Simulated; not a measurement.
System: Au(111).

The cell holds 7 atoms: 7 Au. Its edges and angles: a = 2.885 Å, b = 2.885 Å, c = 32.134 Å, α = 90.0°, β = 90.0°, γ = 60.0°. Vacuum lies along c.

```xyz
7
Lattice="2.8850 0.0000 0.0000 1.4425 2.4985 0.0000 0.0000 0.0000 32.1335" Properties=species:S:1:pos:R:3
Au    0.0000    0.0000    9.0000
Au    1.4425    0.8328   11.3556
Au    2.8850    1.6657   13.7112
Au    0.0000    0.0000   16.0668
Au    1.4425    0.8328   18.4224
Au    2.8850    1.6657   20.7779
Au    0.0000    0.0000   23.1335
```

Computed with an electronic-structure code: plane-wave DFT, PBE, built-in PAW. Run with metal Au, face 111, setting PBE, built-in PAW (420 eV).

Running mean over 2.356 Å of the planar mean; the ramp of the sawtooth is left out.

Q: Predict the electron's electrostatic potential energy less the Fermi level against z.

In the vacuum the potential turns flat, and its height over the Fermi level, 5.16 eV, is the work function of the face beside that plateau.

The electron's electrostatic potential energy less the Fermi level by z:

```tsv
z (Å)	electron's electrostatic potential energy less the Fermi level (eV)
4	5.16
5	5.16
6	5.10
7	4.12
8	-3.37
9	-8.19
10	-8.58
11	-8.72
12	-8.75
13	-8.73
14	-8.74
15	-8.75
16	-8.76
17	-8.75
18	-8.74
19	-8.73
20	-8.74
21	-8.73
22	-8.60
23	-8.30
24	-4.52
25	3.59
26	5.08
27	5.16
28	5.16
```

Wall times in the study that this comes from, which may hold more runs than are used here (Au, 7 atoms, k-mesh 16×16×1), all on 4 threads of Arm Neoverse N1, shared host:

| run | level | cutoff | wall time |
| --- | --- | --- | --- |
| SCF | PBE | 420 eV | 48 s |
| SCF | LDA | 420 eV | 48 s |
| SCF | PBEsol | 420 eV | 45 s |
| SCF | RPBE | 420 eV | 46 s |
| SCF | r2SCAN | 500 eV | 1.7 min |
| SCF | PBE | 750 eV | 67 s |
| SCF | PBE | 1034 eV | 3.1 min |
| SCF | LDA | 1034 eV | 2.8 min |
| relaxation of atoms | PBE | 420 eV | 2 min |
| SCF | PBE, spin-orbit | 420 eV | 5.5 min |

[Logs are printed without paths, hosts, clocks, repeated set-up lines and the standing remarks that a program may print on its own settings, such as how far it seeks lower states.]

[Hosts, paths, dates, database ids (printed as entryN), source tags and the programs' standing remarks are cut or masked in the printed files.]

[Maps of the electrostatic potential energy from the program leave out the sawtooth potential of an applied field or a dipole correction, so their vacuum need not be flat; planar profiles and work functions include it.]
